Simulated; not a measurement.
**The 1T-SnS2 bilayer (AA) between two gates**

Aim: screening and gap of the neutral 1T-SnS2 bilayer (AA) between oppositely charged gates.

Main program and level: unnamed code; plane-wave DFT, PBE-D3(BJ), built-in PAW (set soft_1); PAW set soft_1.

Report form: the programs' logs are mostly left out.

## (1) The structure

The cell holds 6 atoms: 4 S and 2 Sn. Cell: a = 3.700 Å, b = 3.700 Å, c = 44.230 Å, α = 90.0°, β = 90.0°, γ = 120.0°. Regions: layer 1: 1T-SnS2, 3 atoms (2 S and 1 Sn); layer 2: 1T-SnS2, 3 atoms (2 S and 1 Sn). Vacuum lies along c.

## (2) Relaxing the slab

The starting cell is a guess, so the in-plane lattice and the atoms are relaxed first, with the slab cut off from its images along the normal.

Contents of input.yaml:

```yaml
crystal:
  lattice:
    - [3.7, 0.0, 0.0]
    - [-1.85, 3.204293994, 0.0]
    - [0.0, 0.0, 44.2303336865]
  atoms:
    - { symbol: S, position: [0.6666666667, 0.3333333333, 0.4250476637] }
    - { symbol: Sn, position: [0.0, 0.0, 0.4455671432] }
    - { symbol: S, position: [0.3333333333, 0.6666666667, 0.4660866225] }
    - { symbol: S, position: [0.6666666667, 0.3333333333, 0.5339133775] }
    - { symbol: Sn, position: [0.0, 0.0, 0.5544328568] }
    - { symbol: S, position: [0.3333333333, 0.6666666667, 0.5749523363] }
  periodic: [true, true, false]
kpoints:
  mp_grid: { grid: [12, 12, 1] }
hamiltonian:
  xc: pbe
  dispersion: d3bj
  pseudopotentials: { kind: paw, paw: { folder: soft_1 } }
scf:
  occupations: { method: fermi_dirac, width: 0.05 }
  convergence: { dr2_threshold: 1.0e-09 }
relax:
  f_tol: 0.004
  max_steps: 90
  cell: {}
output:
  write_potential: true
  write_density: true
  volumetric_format: npy
```

On the command line:

```bash
dft run input.yaml --threads 4 --pin off --max-ram 8192MiB --backend cpu --events-out ev --progress --plain --runs-dir out
```

Run time: 50 s. Hardware: 4 threads of Intel Xeon Platinum 8488C (Sapphire Rapids), shared host; peak memory 1 GiB; 3.1 min of CPU time.

Relaxation path:

```csv
step,energy less that of the first step (eV),largest force component (eV/Å),volume (Å³)
1,0.0000,6.1176,524.39
2,-4.5174,3.4862,542.84
3,-6.3326,1.6441,541.71
4,-6.8138,0.3612,533.73
5,-6.9597,0.1775,528.55
6,-7.0205,0.1249,517.15
7,-7.0294,0.0162,515.33
8,-7.0299,0.0053,515.33
9,-7.0300,0.0008,515.17
10*,-7.0298,0.0008,515.17
```

Relaxation steps marked * repeat the geometry before them on a plane-wave basis chosen anew for their cell, so energy and pressure can jump there.

Forces are held to the 12 operations that the run works with; a distortion that breaks them can't arise in this run.

```csv
cell as run,before,after,change
a (Å),3.700,3.667,-0.9 %
b (Å),3.700,3.667,-0.9 %
```

The atoms that moved most (Å, along periodic axes as changes of fractional coordinates times the final cell, across vacuum about the mean position):

```csv
atom,dx,dy,dz,length
S6,0.000,0.000,1.073,1.073
S1,0.000,0.000,-1.073,1.073
Sn2,0.000,0.000,-0.498,0.498
Sn5,0.000,0.000,0.498,0.498
S4,0.000,0.000,-0.074,0.074
S3,0.000,0.000,0.074,0.074
```

Final coordinates:

```xyz
6
Lattice="3.6673 0.0000 0.0000 -1.8337 3.1760 0.0000 0.0000 0.0000 44.2303" Properties=species:S:1:pos:R:3
S     1.8337    1.0587   17.7265
Sn    0.0000    0.0000   19.2091
S     0.0000    2.1173   20.6892
S     1.8337    1.0587   23.5411
Sn    0.0000    0.0000   25.0212
S     0.0000    2.1173   26.5038
```

The lattice constant a goes from 3.700 to 3.667 Å.

## (3) Gated layer, displacement field 0

The slab is cut off from its images along the normal. Two sheets of opposite charge stand for the gates, so the stack stays neutral in a displacement field; barriers ahead of the sheets keep electrons from leaking to them. The uncharged case sets the zero.

The cell differs from the one that the last finished run ended in (c 44.230 → 45.377 Å).

Contents of input.yaml:

```yaml
crystal:
  lattice:
    - [3.6673458675, 0.0, 0.0]
    - [-1.8336729338, 3.1760146857, 0.0]
    - [0.0, 0.0, 45.3772791194]
  atoms:
    - { symbol: S, position: [0.6666666667, 0.3333333333, 0.4032855287] }
    - { symbol: Sn, position: [0.0, 0.0, 0.4359573177] }
    - { symbol: S, position: [0.3333333333, 0.6666666667, 0.4685756706] }
    - { symbol: S, position: [0.6666666667, 0.3333333333, 0.5314243294] }
    - { symbol: Sn, position: [0.0, 0.0, 0.5640426823] }
    - { symbol: S, position: [0.3333333333, 0.6666666667, 0.5967144713] }
  periodic: [true, true, false]
  symmetry: { detect: true }
kpoints:
  mp_grid: { grid: [24, 24, 1] }
  band_path:
    path: [[0, 0, 0], [0.5, 0, 0], [0.33333333, 0.33333333, 0], [0, 0, 0]]
    npoints: 16
hamiltonian:
  xc: pbe
  dispersion: d3bj
  pseudopotentials: { kind: paw, paw: { folder: soft_1 } }
scf:
  occupations: { method: fermi_dirac, width: 0.02585 }
  convergence: { dr2_threshold: 1.0e-10 }
output:
  forces: true
  eigenvalues: true
  dos: { projected: true, e_range: [-3, 3], de: 0.01 }
  write_potential: true
  write_density: true
  volumetric_format: npy
  elf: true
external_charges:
  - { charge: 0, barrier: 10, axis: 3, height: 30.577, sigma: 0.25 }
  - { charge: 0, barrier: 10, axis: 3, height: 14.8, sigma: 0.25 }
```

Elapsed: 52 s, on 4 threads; peak memory 1.4 GiB.

This step gave:

* gap on the k-mesh: 1.517 eV
* gap along the path: 1.516 eV
* smallest direct gap along the path: 1.733 eV
* gap, the smaller of path and mesh: 1.516 eV
* potential beyond the upper barrier and gate, less the barrier, from the Fermi level: 5.940 eV

Running mean over a fixed 2.7 Å (it still follows the layers) of the planar mean; beyond a gate it holds the 10 eV model barrier. Table of electron's electrostatic potential energy less the Fermi level by z:

```csv
z (Å),electron's electrostatic potential energy less the Fermi level (eV)
4,15.9
5,15.9
6,15.9
7,15.9
8,15.9
9,15.9
10,15.9
11,15.9
12,15.9
13,15.9
14,13.9
15,10.2
16,6.41
17,2.91
18,-1.48
19,-5.35
20,-5.97
21,-3.87
22,0.00837
23,0.758
24,-2.39
25,-5.73
26,-5.89
27,-3.10
28,1.26
29,5.25
30,8.77
31,12.5
32,15.7
33,15.9
34,15.9
35,15.9
36,15.9
37,15.9
38,15.9
39,15.9
40,15.9
41,15.9
```

The density of states has structure finer than the step of the table below, so its rows give means over 0.1 eV, whole bins alone (the curve runs from -3 to 2.73 eV). Peaks (eV: height): -2.64: 13.2, -1.57: 14.7, -1.27: 11.4, -1.18: 12.8, -1.09: 17.7, -0.85: 11.0, 2.22: 11.3.

Table of density of states by energy, zero at the Fermi level of the run, which the smearing sets inside the gap; means over each step:

```csv
energy (eV),density of states (states/eV a cell)
-2.9,4.20
-2.8,3.92
-2.7,4.32
-2.6,5.47
-2.5,3.22
-2.4,2.74
-2.3,2.55
-2.2,2.58
-2.1,3.66
-2.0,3.81
-1.9,4.52
-1.8,3.32
-1.7,5.76
-1.6,9.75
-1.5,6.86
-1.4,3.07
-1.3,8.12
-1.2,11.1
-1.1,14.6
-1.0,8.13
-0.9,7.40
-0.8,4.29
-0.7,0
-0.6,0
-0.5,0
-0.4,0
-0.3,0
-0.2,0
-0.1,0
0.0,0
0.1,0
0.2,0
0.3,0
0.4,0
0.5,0
0.6,0
0.7,0.0356
0.8,0.705
0.9,1.09
1.0,1.57
1.1,1.66
1.2,1.77
1.3,1.96
1.4,2.19
1.5,3.11
1.6,4.21
1.7,3.11
1.8,3.03
1.9,3.54
2.0,5.17
2.1,3.36
2.2,3.62
2.3,0
```

Projected DOS per atom over height of the atomic layer and energy from the Fermi level. Layers: S Sn S S Sn S from below.

Values in states/eV, 22 rows by 6 columns, each cell a mean:
```
0.00 0.00 0.00 0.00 0.00 0.00
0.05 0.08 0.06 0.06 0.08 0.05
0.55 0.78 0.56 0.56 0.78 0.55
0.47 0.65 0.47 0.47 0.65 0.47
0.52 0.68 0.51 0.51 0.68 0.52
0.28 0.38 0.27 0.27 0.38 0.28
0.22 0.30 0.22 0.22 0.30 0.22
0.07 0.10 0.07 0.07 0.10 0.07
0.00 0.00 0.00 0.00 0.00 0.00
0.00 0.00 0.00 0.00 0.00 0.00
0.00 0.00 0.00 0.00 0.00 0.00
0.00 0.00 0.00 0.00 0.00 0.00
0.00 0.00 0.00 0.00 0.00 0.00
0.83 0.01 0.90 0.90 0.01 0.83
2.45 0.07 2.64 2.64 0.07 2.45
1.66 0.11 1.84 1.84 0.11 1.66
2.11 0.18 1.59 1.59 0.18 2.11
1.06 0.15 0.80 0.80 0.15 1.06
0.81 0.16 0.70 0.70 0.16 0.81
0.56 0.21 0.54 0.54 0.21 0.56
0.97 0.39 0.84 0.84 0.39 0.97
0.83 0.45 0.82 0.82 0.45 0.83
```
Columns: height of the atomic layer (Å) from 18.3 to 27.1 (not evenly spaced); rows upwards: energy from the Fermi level (eV) from -2.98 to 2.72.

Electronic bands along the path, in eV, zero at the Fermi level of the run, which the smearing sets inside the gap:

```csv
point,band 23,band 24,band 25,band 26,band 27,band 28,band 29,band 30
Γ,-0.97,-0.97,-0.89,-0.89,1.41,2.06,3.01,3.04
halfway,-1.68,-0.99,-0.99,-0.83,1.60,1.93,4.04,4.29
M,-1.49,-1.29,-1.20,-1.00,0.74,0.89,3.87,3.99
halfway,-1.74,-1.58,-1.32,-1.09,1.45,1.58,4.75,4.97
K,-1.78,-1.78,-1.19,-1.19,1.54,2.10,4.97,4.97
halfway,-1.75,-1.60,-1.25,-0.83,2.04,2.05,4.70,4.83
Γ,-0.97,-0.97,-0.89,-0.89,1.41,2.06,3.01,3.04
```

ELF in the ca plane at fractional y = 0.000, with atoms of Sn within 0.2 Å of it. It is the smooth field of the valence electrons, not physical close to the nuclei.

Ten even steps from '0' (0.00) to '9' (0.76), each cell a mean:
```
00000000000000000000222000222000000022200022
00000000000000000012333212333210001233321233
00000000000000001356664333466641014666433346
00000000000000014689985323689862027998632368
00000000000000125899986313699983038998621369
00000000000000025799986323689972038998632368
00000000000000012577875323578751025787532357
00000000000000000134443323344320002444332334
00000000000000000001232101232100000123210123
00000000000000000000122000221000000012200022
```
Columns run along c (16.0 Å, from fractional 0.24 to 0.60 of the cell), rows up along a (3.7 Å). Atoms in or near the plane, at fractional coordinates: Sn at (0.44, 0.00), Sn at (0.56, 0.00).

Electrostatic potential energy in the ca plane at fractional y = 0.000, with atoms of Sn within 0.2 Å of it. With pseudopotentials it is smooth inside the atoms' cores, unlike the true potential.

Values in eV, 6 rows by 16 columns, each cell a mean:
```
 10  10  10   8   1   0  -1  -7 -22 -23  -4  -1  -1 -13 -19 -23
 10  10  10   8   1   0  -1  -5 -17 -14  -4  -1  -2  -6 -19 -11
 10  10  10   8   1   0  -2  -7  -5  -5  -6  -2  -3  -6  -5  -5
 10  10  10   8   1   0  -2  -6  -6  -6  -5  -1  -3  -6  -7  -6
 10  10  10   8   1   0  -1  -5 -24 -20  -4  -1  -2  -7 -27 -16
 10  10  10   8   1   0  -1  -9 -15 -20  -5  -1  -1 -14  -9 -22
```
Columns run along c (16.0 Å, from fractional 0.24 to 0.60 of the cell; values clipped at the 3rd and 97th percentile), rows up along a (3.7 Å). Atoms in or near the plane, at fractional coordinates: Sn at (0.44, 0.00), Sn at (0.56, 0.00).

Valence density in the ca plane at fractional y = 0.000, with atoms of Sn within 0.2 Å of it. It is the smooth field of the valence electrons, not physical close to the nuclei.

Ten steps, logarithmic in the rise over the least value, from '0' (0 e/Å³) to '9' (11 e/Å³), each cell a mean:
```
00000000000000000000126898521000000012689852
00000000000000000001124676321100000112467632
00000000000000000011222333222110001122233322
00000000000000000012222222222211011222222222
00000000000000000122322111223211012232211122
00000000000000000112222111222211011222211222
00000000000000000012222222222210001222222222
00000000000000000001123454321100000112345432
00000000000000000000125787421000000012578742
00000000000000000000126999621000000013699962
```
Columns run along c (16.0 Å, from fractional 0.24 to 0.60 of the cell), rows up along a (3.7 Å). Atoms in or near the plane, at fractional coordinates: Sn at (0.44, 0.00), Sn at (0.56, 0.00).

The gap, the smaller of path and mesh, is 1.516 eV.

## (4) Gated layer, displacement field 0.905 V/nm

Edit input.yaml of step 3 so:

```diff
@@ -29,3 +29,2 @@
   eigenvalues: true
-  dos: { projected: true, e_range: [-3, 3], de: 0.01 }
   write_potential: true
@@ -33,5 +32,6 @@
   volumetric_format: npy
-  elf: true
 external_charges:
   - { charge: 0, barrier: 10, axis: 3, height: 30.577, sigma: 0.25 }
+  - { charge: -0.005824, axis: 3, height: 32.077, sigma: 0.5 }
   - { charge: 0, barrier: 10, axis: 3, height: 14.8, sigma: 0.25 }
+  - { charge: 0.005824, axis: 3, height: 13.3, sigma: 0.5 }
```

Run time: 51 s. Hardware: 4 threads; peak memory 1.3 GiB; 3.3 min of CPU time.

This step gave:

```yaml
gap_on_the_k_mesh: 1.496 eV
gap_along_the_path: 1.494 eV
smallest_direct_gap_along_the_path: 1.716 eV
gap_the_smaller_of_path_and_mesh: 1.494 eV
potential_beyond_the_upper_barrier_and_gate_less_the_barrier_from_the_fermi_level: 6.351 eV
```

The electronic bands at the labelled points (eV, zero at the Fermi level of the run, which the smearing sets inside the gap):

```csv
point,band 23,band 24,band 25,band 26,band 27,band 28,band 29,band 30
Γ,-0.98,-0.98,-0.87,-0.87,1.41,2.06,2.98,3.07
halfway,-1.68,-1.00,-0.99,-0.82,1.59,1.93,4.03,4.29
M,-1.50,-1.28,-1.21,-0.99,0.73,0.90,3.86,4.00
halfway,-1.75,-1.58,-1.32,-1.09,1.44,1.59,4.74,4.97
K,-1.78,-1.78,-1.20,-1.18,1.54,2.10,4.96,4.98
halfway,-1.75,-1.60,-1.25,-0.83,2.01,2.09,4.69,4.84
Γ,-0.98,-0.98,-0.87,-0.87,1.41,2.06,2.98,3.07
```

The gap, the smaller of path and mesh, is 1.494 eV.

## (5) Gated layer, displacement field 1.81 V/nm

Edit input.yaml of step 4 so:

```diff
@@ -34,4 +34,4 @@
   - { charge: 0, barrier: 10, axis: 3, height: 30.577, sigma: 0.25 }
-  - { charge: -0.005824, axis: 3, height: 32.077, sigma: 0.5 }
+  - { charge: -0.011648, axis: 3, height: 32.077, sigma: 0.5 }
   - { charge: 0, barrier: 10, axis: 3, height: 14.8, sigma: 0.25 }
-  - { charge: 0.005824, axis: 3, height: 13.3, sigma: 0.5 }
+  - { charge: 0.011648, axis: 3, height: 13.3, sigma: 0.5 }
```

The job ended after 53 s (4 threads; peak memory 1.3 GiB; 3.5 min of CPU time).

The electronic bands at the labelled points (eV, zero at the Fermi level of the run, which the smearing sets inside the gap):

```csv
point,band 23,band 24,band 25,band 26,band 27,band 28,band 29,band 30
Γ,-1.02,-1.02,-0.84,-0.84,1.40,2.07,2.94,3.10
halfway,-1.68,-1.02,-0.99,-0.80,1.58,1.94,4.01,4.31
M,-1.52,-1.26,-1.23,-0.97,0.70,0.92,3.84,4.03
halfway,-1.76,-1.59,-1.31,-1.08,1.41,1.62,4.73,4.97
K,-1.79,-1.78,-1.20,-1.17,1.53,2.11,4.95,4.98
halfway,-1.75,-1.59,-1.25,-0.82,1.97,2.13,4.66,4.85
Γ,-1.02,-1.02,-0.84,-0.84,1.40,2.07,2.94,3.10
```

The gap, the smaller of path and mesh, is 1.444 eV.

## (6) Gated layer, displacement field 2.71 V/nm

Edit input.yaml of step 5 so:

```diff
@@ -34,4 +34,4 @@
   - { charge: 0, barrier: 10, axis: 3, height: 30.577, sigma: 0.25 }
-  - { charge: -0.011648, axis: 3, height: 32.077, sigma: 0.5 }
+  - { charge: -0.017471, axis: 3, height: 32.077, sigma: 0.5 }
   - { charge: 0, barrier: 10, axis: 3, height: 14.8, sigma: 0.25 }
-  - { charge: 0.011648, axis: 3, height: 13.3, sigma: 0.5 }
+  - { charge: 0.017471, axis: 3, height: 13.3, sigma: 0.5 }
```

Elapsed: 55 s, on 4 threads; peak memory 1.3 GiB; 3.6 min of CPU time.

The gap, the smaller of path and mesh, is 1.380 eV.

## (7) Gated layer, displacement field 3.62 V/nm

Edit input.yaml of step 6 so:

```diff
@@ -29,2 +29,3 @@
   eigenvalues: true
+  dos: { projected: true, e_range: [-3, 3], de: 0.01 }
   write_potential: true
@@ -32,6 +33,7 @@
   volumetric_format: npy
+  elf: true
 external_charges:
   - { charge: 0, barrier: 10, axis: 3, height: 30.577, sigma: 0.25 }
-  - { charge: -0.017471, axis: 3, height: 32.077, sigma: 0.5 }
+  - { charge: -0.023295, axis: 3, height: 32.077, sigma: 0.5 }
   - { charge: 0, barrier: 10, axis: 3, height: 14.8, sigma: 0.25 }
-  - { charge: 0.017471, axis: 3, height: 13.3, sigma: 0.5 }
+  - { charge: 0.023295, axis: 3, height: 13.3, sigma: 0.5 }
```

Run time: 56 s. Hardware: 4 threads; peak memory 1.3 GiB; 3.6 min of CPU time.

The gap, the smaller of path and mesh, is 1.312 eV.

## (8) Gated layer, displacement field -1.81 V/nm

Edit input.yaml of step 7 so:

```diff
@@ -36,4 +36,4 @@
   - { charge: 0, barrier: 10, axis: 3, height: 30.577, sigma: 0.25 }
-  - { charge: -0.023295, axis: 3, height: 32.077, sigma: 0.5 }
+  - { charge: 0.011648, axis: 3, height: 32.077, sigma: 0.5 }
   - { charge: 0, barrier: 10, axis: 3, height: 14.8, sigma: 0.25 }
-  - { charge: 0.023295, axis: 3, height: 13.3, sigma: 0.5 }
+  - { charge: -0.011648, axis: 3, height: 13.3, sigma: 0.5 }
```

Run time: 58 s. Hardware: 4 threads; peak memory 1.3 GiB.

The gap, the smaller of path and mesh, is 1.444 eV.

## (9) The series together

This step: plane-wave DFT, PBE-D3(BJ), built-in PAW (set soft_1); response to a displacement field between two gates; PAW set soft_1.

The potential behind each gate is read from every run and counted from the uncharged case.

This step gave:

- electrostatic distance between the gates: 9.068 Å
- geometric distance between the gates: 18.78 Å

Electron's potential behind the upper gate less behind the lower, less the value without field. Table of step of the electron's potential energy between the gates by displacement field D/eps0:

```csv
displacement field D/eps0 (V/nm),step of the electron's potential energy between the gates (eV)
-1.81,-1.64
0.00,0
0.90,0.821
1.81,1.64
2.71,2.46
3.62,3.28
```

The smaller of the gaps on the path and on the k-mesh, counted as 0 under 0.03 eV. Table of gap by displacement field D/eps0:

```csv
displacement field D/eps0 (V/nm),gap (eV)
-1.81,1.44
0.00,1.52
0.90,1.49
1.81,1.44
2.71,1.38
3.62,1.31
```

By hand: 3.62 V/nm over the 18.78 Å between the sheets would give 6.80 V in vacuum; the run has 3.28 V, as over 9.07 Å.

## (10) A changed input

This step: plane-wave DFT, PBE-D3(BJ), built-in PAW.

An input spoilt on purpose, to show how the run answers: it repeats the earlier run at 0.905 V/nm with crystal.lattice to [[2.93387669, 0.0, -0.0], [-1.46693835, 2.54081175, -0.0], [0.0, 0.0, 36.3018233]], and scf.max_iter set to 50.

The cell differs from the one that the last finished run ended in (a 3.667 → 2.934 Å, b 3.667 → 2.934 Å, c 45.377 → 36.302 Å).

Edit input.yaml of step 8 so:

```diff
@@ -2,5 +2,5 @@
   lattice:
-    - [3.6673458675, 0.0, 0.0]
-    - [-1.8336729338, 3.1760146857, 0.0]
-    - [0.0, 0.0, 45.3772791194]
+    - [2.93387669, 0.0, 0.0]
+    - [-1.46693835, 2.54081175, 0.0]
+    - [0.0, 0.0, 36.3018233]
   atoms:
@@ -26,2 +26,3 @@
   convergence: { dr2_threshold: 1.0e-10 }
+  max_iter: 50
 output:
@@ -29,3 +30,2 @@
   eigenvalues: true
-  dos: { projected: true, e_range: [-3, 3], de: 0.01 }
   write_potential: true
@@ -33,7 +33,6 @@
   volumetric_format: npy
-  elf: true
 external_charges:
   - { charge: 0, barrier: 10, axis: 3, height: 30.577, sigma: 0.25 }
-  - { charge: 0.011648, axis: 3, height: 32.077, sigma: 0.5 }
+  - { charge: -0.005824, axis: 3, height: 32.077, sigma: 0.5 }
   - { charge: 0, barrier: 10, axis: 3, height: 14.8, sigma: 0.25 }
-  - { charge: -0.011648, axis: 3, height: 13.3, sigma: 0.5 }
+  - { charge: 0.005824, axis: 3, height: 13.3, sigma: 0.5 }
```

The job ended after 0.08 s (4 threads; peak memory 0.077 GiB).

The input was rejected at the start.

The program's message: “Error: external_charges (a charge that the atoms' files do not serve) (external_charges[3], a sheet, lies 1.34 Å from atom 0 (S), within 1.32 Å plus six of its widths, and a PAW file's own terms there …”

The fault put into the input: a lattice far too small.

## (11) Varying the input

This step: plane-wave DFT, PBE-D3(BJ), built-in PAW (set soft_1).

An input spoilt on purpose, to show how the run answers: it repeats the earlier run at 0.905 V/nm with basis.ecutwfc to 20 eV, and scf.max_iter set to 100.

Edit input.yaml of step 10 so:

```diff
@@ -2,5 +2,5 @@
   lattice:
-    - [2.93387669, 0.0, 0.0]
-    - [-1.46693835, 2.54081175, 0.0]
-    - [0.0, 0.0, 36.3018233]
+    - [3.6673458675, 0.0, 0.0]
+    - [-1.8336729338, 3.1760146857, 0.0]
+    - [0.0, 0.0, 45.3772791194]
   atoms:
@@ -26,3 +26,3 @@
   convergence: { dr2_threshold: 1.0e-10 }
-  max_iter: 50
+  max_iter: 100
 output:
@@ -38 +38,3 @@
   - { charge: 0.005824, axis: 3, height: 13.3, sigma: 0.5 }
+basis:
+  ecutwfc: "20 eV"
```

Wall time 2.7 s (4 threads); peak memory 0.3 GiB.

```csv
quantity,this run,earlier run,difference
"potential beyond the upper barrier and gate, less the barrier, from the Fermi level (eV)",37.00,6.351,31
```

It moves by +30.6 eV.

The fault (a cutoff far too low) shows in the results, which are not taken further.

## (12) Summary of results

```yaml
gap_with_uncharged_gates: 1.52 eV
electrostatic_distance_between_the_gates: 9.07 Å
geometric_distance_between_the_gates: 18.8 Å
gap_at_3p62_v_nm: 1.31 eV
```

The gap goes from 1.52 to 1.31 eV at 3.6 V/nm. The layers screen the field: the voltage is that of a vacuum gap 9.7 Å narrower than the real distance. The gates are charged sheets behind model barriers, not atoms. Gaps are the smaller of those on the path and on the mesh; band edges between these points would make them smaller still. Spin-orbit coupling is left out, which matters for the bands of elements this heavy.

[Logs are printed without paths, hosts, clocks, repeated set-up lines and the standing remarks that a program may print on its own settings, such as how far it seeks lower states.]

[Hosts, paths, dates, database ids (printed as entryN), source tags and the programs' standing remarks are cut or masked in the printed files.]

[Maps of the electrostatic potential energy from the program leave out the sawtooth potential of an applied field or a dipole correction, so their vacuum need not be flat; planar profiles and work functions include it.]

[The density of states shown here was stored with 400 of the rows of the run's finer table, so its peaks can read low, often by over a quarter, or be missed, and its means over a window can be off by a tenth or more.]
